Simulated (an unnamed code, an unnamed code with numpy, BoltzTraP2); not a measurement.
**Strain and the band edges of LiTlBr2 (invented, alpha-NaFeO2 type)**

Aim: how do the band edges of LiTlBr2 (invented, alpha-NaFeO2 type) move and split under small strains? The cell was relaxed beforehand at this level; its volume lies 1.9 % under that of the starting entry.

Method: DFT PBE, scalar-relativistic, plane waves, PAW, in the unnamed code.

This is a report of a sequence of runs, with most program output left out.

## (1) Set-up

It takes space group R-3m (No. 166, trigonal). The conventional cell has a = 4.223 Å, b = 4.223 Å, c = 22.486 Å, α = 90.00°, β = 90.00°, γ = 120.00°. Li has 6 Br at 2.85 Å nearest. Nearest to Tl lie 6 Br at 3.33 Å. Br has 3 Li at 2.85 Å and 3 Tl at 3.33 Å nearest. Farther neighbours and most contacts between anions are not listed.

## (2) Tight relaxation

The runs that follow take small differences, which need a base closer to rest than an ordinary relaxation gives.

input.yaml reads:

```yaml
crystal:
  lattice:
    - [2.1114379316, 1.2190392582, 7.4953387416]
    - [-2.1114379316, 1.2190392582, 7.4953387416]
    - [0.0, -2.4380785163, 7.4953387416]
  atoms:
    - { symbol: Li, position: [1.0, 0.0, 0.0] }
    - { symbol: Tl, position: [0.5, 0.5, 0.5] }
    - { symbol: Br, position: [0.2672919706, 0.2672919706, 0.2672919706] }
    - { symbol: Br, position: [0.7327080294, 0.7327080294, 0.7327080294] }
kpoints:
  mp_grid: { grid: [9, 9, 9] }
hamiltonian:
  xc: pbe
scf:
  occupations: { method: fixed }
output:
  forces: true
  stress: true
  eigenvalues: true
relax:
  adjacent_minimum: "off"
  f_tol: 0.001
  max_steps: 60
  cell: { stress_tol: 0.01 }
```

Run with:

```bash
dft run input.yaml --threads 2 --pin off --max-ram 5120MiB --backend cpu --events-out ev --progress --plain --runs-dir out
```

The job ended after 14 s (2 threads of Arm Neoverse V2, shared host; peak memory 0.48 GiB).

Little changed from the start: no atom moved by 0.005 Å and no cell edge by 0.1 %.

This step gave:

```yaml
free_energy: -17219.8704 eV
pressure: 0.003741 GPa
energy_per_atom: -4304.9676 eV
volume_per_atom: 28.96 Å³
vbm_k: 0.4444, 0.4444, 0.4444
cbm_k: 0, 0.4444, 0.4444
gap_on_the_ground_state_mesh: 2.303 eV
direct_gap_on_the_ground_state_mesh: 3.047 eV
```

## (3) Curvature at the band edges

Central differences along 13 directions give the curvature at each extremum. Two step lengths are used, which the caption names.

input.yaml reads:

```yaml
crystal:
  lattice:
    - [2.1117154398, 1.2191994777, 7.4977603835]
    - [-2.1117154398, 1.2191994777, 7.4977603835]
    - [0.0, -2.4383989553, 7.4977603836]
  atoms:
    - { symbol: Li, position: [1.0, 0.0, 0.0] }
    - { symbol: Tl, position: [0.5, 0.5, 0.5] }
    - { symbol: Br, position: [0.2672834108, 0.2672834108, 0.2672834108] }
    - { symbol: Br, position: [0.7327165892, 0.7327165892, 0.7327165892] }
kpoints:
  mp_grid: { grid: [9, 9, 9] }
hamiltonian:
  xc: pbe
scf:
  occupations: { method: gaussian, width: 0.01 }
  n_extra_bands: 10
output:
  eigenvalues: true
  eigenstates:
    kpoints:
      - [0.0, -0.5, -0.5]
      - [0.00268872, -0.50268872, -0.5]
      - [0.001552333, -0.498447667, -0.503104666]
      - [0.009546445, -0.490453555, -0.490453555]
      - [0.002998877, -0.500803547, -0.50219533]
      - [0.000803547, -0.502998877, -0.49780467]
      - [0.008651568, -0.495150856, -0.493249644]
      - [-0.004849144, -0.508651568, -0.506750356]
      [... 204 more points cut here ...]
checkpoint:
  read: start.run
  write: ck
  compress: false
  write_wavefunctions: false
  write_every: 100000
```

Elapsed: 13 s, on 2 threads; peak memory 0.54 GiB.

Numbers from this step:

| Item | Value |
| --- | --- |
| free energy | -17219.8705 eV |
| gap | 2.211 eV |
| direct gap on the ground-state mesh | 3.048 eV |
| least direct gap at the extrema | 2.994 eV |

Principal masses from central differences at 0.008 and 0.03 1/Å; none where several bands meet, where no mass tensor could be fitted or where the gap at the point is too small for a parabola. Band extrema:

```tsv
band	point	k1	k2	k3	valleys in the zone	degeneracy	E - E_VBM (eV)	direct gap there (eV)	m1 (m_e)	m2 (m_e)	m3 (m_e)	DOS mass of one valley (m_e)	conductivity mass (m_e)	non-parabolicity (1/eV)
conduction	F	0	-0.5	-0.5	3	1	2.211	3.407	0.293	0.508	0.692	0.469	0.439	-
conduction	T	-0.5	-0.5	-0.5	1	1	2.994	2.994	0.336	0.337	0.357	0.343	0.343	-
valence	T	-0.5	-0.5	-0.5	1	1	0	2.994	0.264	1.29	1.29	0.762	0.563	-
valence	Γ-S_0 0.56	0	0.1907	-0.1907	6	1	-0.4828	3.663	0.547	1.09	1.43	0.948	0.871	-
```

The refined gap is 2.211 eV, 92 meV under the value on the ground-state mesh, which misses an extremum. Spin–orbit coupling is left out, and with these heavy atoms it can move the edges and change the masses.

## (4) Strained cell: uniform, +0.5 %

Uniform scaling of the cell gives the volume potentials and the stiffness against it.

The cell differs from the one that the last finished run ended in (a 7.884 → 7.924 Å, b 7.884 → 7.924 Å, c 7.884 → 7.924 Å).

input.yaml reads:

```yaml
crystal:
  lattice:
    - [2.122274017, 1.225295475, 7.5352491855]
    - [-2.122274017, 1.225295475, 7.5352491855]
    - [0.0, -2.45059095, 7.5352491855]
  atoms:
    - { symbol: Li, position: [1.0, 0.0, 0.0] }
    - { symbol: Tl, position: [0.5, 0.5, 0.5] }
    - { symbol: Br, position: [0.2672834108, 0.2672834108, 0.2672834108] }
    - { symbol: Br, position: [0.7327165892, 0.7327165892, 0.7327165892] }
kpoints:
  mp_grid: { grid: [6, 6, 6] }
hamiltonian:
  xc: pbe
scf:
  occupations: { method: gaussian, width: 0.01 }
  n_extra_bands: 7
output:
  forces: true
  stress: true
  eigenvalues: true
  eigenstates:
    kpoints: [[0.0, 0.5, 0.5], [0.5, 0.0, 0.5], [0.5, 0.5, 0.0], [0.5, 0.5, 0.5]]
  write_potential: true
  volumetric_format: npy
relax:
  adjacent_minimum: "off"
  f_tol: 0.002
  max_steps: 30
```

It took 6.5 s on 2 threads; peak memory 0.41 GiB; 13 s of CPU time.

No atom moved by 0.005 Å in the relaxation.

From the run's Fermi level; bands 1 to 15 are filled. Levels at the listed points:

```tsv
k1	k2	k3	band 13 (eV)	band 14 (eV)	band 15 (eV)	band 16 (eV)	band 17 (eV)	band 18 (eV)
0	0.5	0.5	-2.871	-2.362	-2.28	1.127	3.601	3.769
0.5	0	0.5	-2.871	-2.362	-2.28	1.127	3.601	3.769
0.5	0.5	0	-2.871	-2.362	-2.28	1.127	3.601	3.769
0.5	0.5	0.5	-2.152	-2.152	-1.127	1.874	4.311	4.896
```

The pressure is -0.29 GPa.

## (5) Strained cell: uniform, -0.5 %

The same strain reversed: the difference of the two runs gives the linear term.

The cell differs from the one that the last finished run ended in (a 7.924 → 7.845 Å, b 7.924 → 7.845 Å, c 7.924 → 7.845 Å).

Edit input.yaml of step 4 so:

```diff
@@ -2,5 +2,5 @@
   lattice:
-    - [2.122274017, 1.225295475, 7.5352491855]
-    - [-2.122274017, 1.225295475, 7.5352491855]
-    - [0.0, -2.45059095, 7.5352491855]
+    - [2.1011568626, 1.2131034803, 7.4602715816]
+    - [-2.1011568626, 1.2131034803, 7.4602715816]
+    - [0.0, -2.4262069605, 7.4602715816]
   atoms:
```

It took 6.4 s on 2 threads; peak memory 0.4 GiB.

No atom moved by 0.005 Å in the relaxation.

From the run's Fermi level; bands 1 to 15 are filled. Levels at the listed points:

```tsv
k1	k2	k3	band 13 (eV)	band 14 (eV)	band 15 (eV)	band 16 (eV)	band 17 (eV)	band 18 (eV)
0	0.5	0.5	-2.913	-2.401	-2.321	1.083	3.622	3.797
0.5	0	0.5	-2.913	-2.401	-2.321	1.083	3.622	3.797
0.5	0.5	0	-2.913	-2.401	-2.321	1.083	3.622	3.797
0.5	0.5	0.5	-2.189	-2.189	-1.083	1.904	4.288	4.983
```

The pressure is 0.32 GPa.

## (6) Strained cell: along x, +0.5 %

A stretch along x gives the potentials and stresses for that axis.

The cell differs from the one that the last finished run ended in (a 7.845 → 7.887 Å, b 7.845 → 7.887 Å, c 7.845 → 7.884 Å).

Edit input.yaml of step 5 so:

```diff
@@ -2,5 +2,5 @@
   lattice:
-    - [2.1011568626, 1.2131034803, 7.4602715816]
-    - [-2.1011568626, 1.2131034803, 7.4602715816]
-    - [0.0, -2.4262069605, 7.4602715816]
+    - [2.122274017, 1.2191994777, 7.4977603835]
+    - [-2.122274017, 1.2191994777, 7.4977603835]
+    - [0.0, -2.4383989553, 7.4977603836]
   atoms:
```

Wall time 13 s (2 threads); peak memory 0.46 GiB; 25 s of CPU time.

The steps of the relaxation:

```tsv
step	energy less that of the first step (eV)	largest force component (eV/Å)
1	0.0000	0.0069
2	0.0000	0.0033
3	0.0000	0.0007
```

Forces are held to the 4 operations that the run works with; a distortion that breaks them can't arise in this run.

The relaxed structure:

```
Li Tl Br
1.0
     2.12227    1.21920    7.49776
    -2.12227    1.21920    7.49776
     0.00000   -2.43840    7.49776
Li Tl Br
1 1 2
Direct
  0.00000 0.00000 0.00000
  0.50000 0.50000 0.50000
  0.26635 0.26635 0.26903
  0.73365 0.73365 0.73097
```

From the run's Fermi level; bands 1 to 15 are filled. Levels at the listed points:

```tsv
k1	k2	k3	band 13 (eV)	band 14 (eV)	band 15 (eV)	band 16 (eV)	band 17 (eV)	band 18 (eV)
0	0.5	0.5	-2.881	-2.378	-2.295	1.123	3.614	3.79
0.5	0	0.5	-2.881	-2.378	-2.295	1.123	3.614	3.79
0.5	0.5	0	-2.891	-2.372	-2.307	1.111	3.596	3.742
0.5	0.5	0.5	-2.172	-2.172	-1.111	1.878	4.298	4.897
```

## (7) Strained cell: along x, -0.5 %

The opposite sign, so that central differences cancel the even orders.

The cell differs from the one that the last finished run ended in (γ 31.2 → 30.9°; other edges change by under 0.2 %).

Edit input.yaml of step 6 so:

```diff
@@ -2,4 +2,4 @@
   lattice:
-    - [2.122274017, 1.2191994777, 7.4977603835]
-    - [-2.122274017, 1.2191994777, 7.4977603835]
+    - [2.1011568626, 1.2191994777, 7.4977603835]
+    - [-2.1011568626, 1.2191994777, 7.4977603835]
     - [0.0, -2.4383989553, 7.4977603836]
```

The job ended after 13 s (2 threads; peak memory 0.46 GiB; 26 s of CPU time).

The steps of the relaxation:

```tsv
step	energy less that of the first step (eV)	largest force component (eV/Å)
1	0.0000	0.0070
2	0.0000	0.0031
3	-0.0001	0.0005
```

The run keeps the 4 symmetry operations that it works with, so distortions that break them were not tested.

The relaxed structure:

```xyz
4
Lattice="2.1012 1.2192 7.4978 -2.1012 1.2192 7.4978 0.0000 -2.4384 7.4978" Properties=species:S:1:pos:R:3 pbc="T T T"
Li    2.1012    1.2192    7.4978
Tl    0.0000    0.0000   11.2466
Br    0.0000    0.0058    6.0136
Br    0.0000   -0.0058   16.4796
```

From the run's Fermi level; bands 1 to 15 are filled. Levels at the listed points:

```tsv
k1	k2	k3	band 13 (eV)	band 14 (eV)	band 15 (eV)	band 16 (eV)	band 17 (eV)	band 18 (eV)
0	0.5	0.5	-2.897	-2.378	-2.3	1.093	3.616	3.783
0.5	0	0.5	-2.897	-2.378	-2.3	1.093	3.616	3.783
0.5	0.5	0	-2.888	-2.383	-2.286	1.104	3.634	3.832
0.5	0.5	0.5	-2.162	-2.16	-1.093	1.906	4.308	4.957
```

First to last step the energy falls by 0.000 eV; the largest move, 0.006 Å, is that of Br3 and 1 other atom alike.

## (8) Strained cell: along z, +0.5 %

A stretch along z gives the potentials and stresses for that axis.

The cell differs from the one that the last finished run ended in (a 7.881 → 7.920 Å, b 7.881 → 7.920 Å, c 7.884 → 7.920 Å).

Edit input.yaml of step 7 so:

```diff
@@ -2,5 +2,5 @@
   lattice:
-    - [2.1011568626, 1.2191994777, 7.4977603835]
-    - [-2.1011568626, 1.2191994777, 7.4977603835]
-    - [0.0, -2.4383989553, 7.4977603836]
+    - [2.1117154398, 1.2191994777, 7.5352491855]
+    - [-2.1117154398, 1.2191994777, 7.5352491855]
+    - [0.0, -2.4383989553, 7.5352491855]
   atoms:
```

Run time: 6.4 s. Hardware: 2 threads; peak memory 0.4 GiB; 12 s of CPU time.

From the run's Fermi level; bands 1 to 15 are filled. Levels at the listed points:

```tsv
k1	k2	k3	band 13 (eV)	band 14 (eV)	band 15 (eV)	band 16 (eV)	band 17 (eV)	band 18 (eV)
0	0.5	0.5	-2.878	-2.363	-2.274	1.106	3.618	3.796
0.5	0	0.5	-2.878	-2.363	-2.274	1.106	3.618	3.796
0.5	0.5	0	-2.878	-2.363	-2.274	1.106	3.618	3.796
0.5	0.5	0.5	-2.139	-2.139	-1.106	1.904	4.324	4.958
```

## (9) Strained cell: along z, -0.5 %

The cell differs from the one that the last finished run ended in (a 7.920 → 7.849 Å, b 7.920 → 7.849 Å, c 7.920 → 7.849 Å, α 30.9 → 31.2°, β 30.9 → 31.2°, γ 30.9 → 31.2°).

Edit input.yaml of step 8 so:

```diff
@@ -2,5 +2,5 @@
   lattice:
-    - [2.1117154398, 1.2191994777, 7.5352491855]
-    - [-2.1117154398, 1.2191994777, 7.5352491855]
-    - [0.0, -2.4383989553, 7.5352491855]
+    - [2.1117154398, 1.2191994777, 7.4602715816]
+    - [-2.1117154398, 1.2191994777, 7.4602715816]
+    - [0.0, -2.4383989553, 7.4602715816]
   atoms:
```

Wall time 6.5 s (2 threads); peak memory 0.4 GiB.

From the run's Fermi level; bands 1 to 15 are filled. Levels at the listed points:

```tsv
k1	k2	k3	band 13 (eV)	band 14 (eV)	band 15 (eV)	band 16 (eV)	band 17 (eV)	band 18 (eV)
0	0.5	0.5	-2.906	-2.4	-2.327	1.104	3.606	3.77
0.5	0	0.5	-2.906	-2.4	-2.327	1.104	3.606	3.77
0.5	0.5	0	-2.906	-2.4	-2.327	1.104	3.606	3.77
0.5	0.5	0.5	-2.202	-2.202	-1.104	1.873	4.277	4.92
```

## (10) Deformation potentials

Levels of different cells share no zero. Differences between bands need none; single edges are taken against a deep semicore band.

This step: DFT PBE, scalar-relativistic, plane waves, PAW (unnamed code with numpy post-processing).

Numbers from this step:

```
modulus for uniform scaling (Voigt)     : 20.1 GPa
conduction volume potential             : 3.148 eV, from the deepest semicore band
valence volume potential                : 0.213 eV, from the deepest semicore band
longitudinal constants                  : 22.9, 22.9, 42.4 GPa, along x, y and z of the run's Cartesian frame, ions relaxed
effective acoustic potentials           : 4.67, 2.52 eV, electrons and holes, as the scattering model takes them: the volume part, with a shear part where a uniaxial potential or b and d were obtained; below cubic symmetry the r.m.s. over the strain directions that were run, each counted once
bulk modulus                            : 18.7 GPa
volume deformation potential of the gap : 2.935 eV, dE_gap/dlnV
pressure coefficient of the gap         : -198.6 meV/GPa
```

Central differences at +-0.005; hydro per unit volume strain; mean over a degenerate set; potential at the nuclei: smooth potential under a Gaussian of 0.2 Å, mean over atoms; neither reference gives absolute potentials. Deformation, by row:

```tsv
strain	band	point	kx (Å⁻¹)	ky (Å⁻¹)	kz (Å⁻¹)	dE/d(strain), from the electrostatic potential at the nuclei (eV)	the same from the deepest semicore band (eV)	lowest branch less the mean (eV)	highest branch less the mean (eV)
hydro	conduction	F	0.744	0.429	-0.279	-	3.148	-	-
hydro	valence	T	0	0	-0.419	-	0.213	-	-
xx	conduction	F	0.744	0.429	-0.279	-	6.756	-	-
xx	conduction	F	0	-0.859	-0.279	-	4.433	-	-
xx	valence	T	0	0	-0.419	-	1.838	-	-
zz	conduction	F	0.744	0.429	-0.279	-	-2.566	-	-
zz	valence	T	0	0	-0.419	-	-3.059	-	-
```

One per cent more volume, by uniform scaling, moves the gap of 2.21 eV by +29 meV.

## (11) Results

| Item | Value |
| --- | --- |
| modulus for uniform scaling (Voigt) | 20.1 GPa |
| conduction volume potential | 3.148 eV, from the deepest semicore band |
| valence volume potential | 0.213 eV, from the deepest semicore band |
| longitudinal constants | 22.9, 22.9, 42.4 GPa, along x, y and z of the run's Cartesian frame, ions relaxed |
| effective acoustic potentials | 4.67, 2.52 eV, electrons and holes, as the scattering model takes them: the volume part, with a shear part where a uniaxial potential or b and d were obtained; below cubic symmetry the r.m.s. over the strain directions that were run, each counted once |
| bulk modulus | 18.7 GPa |
| volume deformation potential of the gap | 2.935 eV, dE_gap/dlnV |
| pressure coefficient of the gap | -198.6 meV/GPa |

The gap changes by 2.94 eV per unit of uniform volume strain, and by -199 meV per GPa of hydrostatic pressure. Uniform shrinking of the cell narrows the gap. Pressure strains the axes unevenly, so the pressure coefficient follows from the strain along each axis and is not the volume potential over the bulk modulus. Differences between bands need no reference. Shifts of a single edge depend on the reference, and the one used here is not absolute. Spin–orbit coupling is left out, which can shift and split bands of the heavier elements. The structure was built on a prototype and is not known to exist; its stability against other structures was not tested. Below cubic symmetry pressure strains the axes unequally, so the pressure coefficient is built from the potentials along the axes and differs from −a/B.

[Launcher and loader lines and one remark on files are left out of these logs.]

[Logs are printed without paths, hosts, clocks, repeated set-up lines and the standing remarks that a program may print on its own settings, such as how far it seeks lower states.]

[Hosts, paths, dates, database ids (printed as entryN), source tags and the programs' standing remarks are cut or masked in the printed files.]
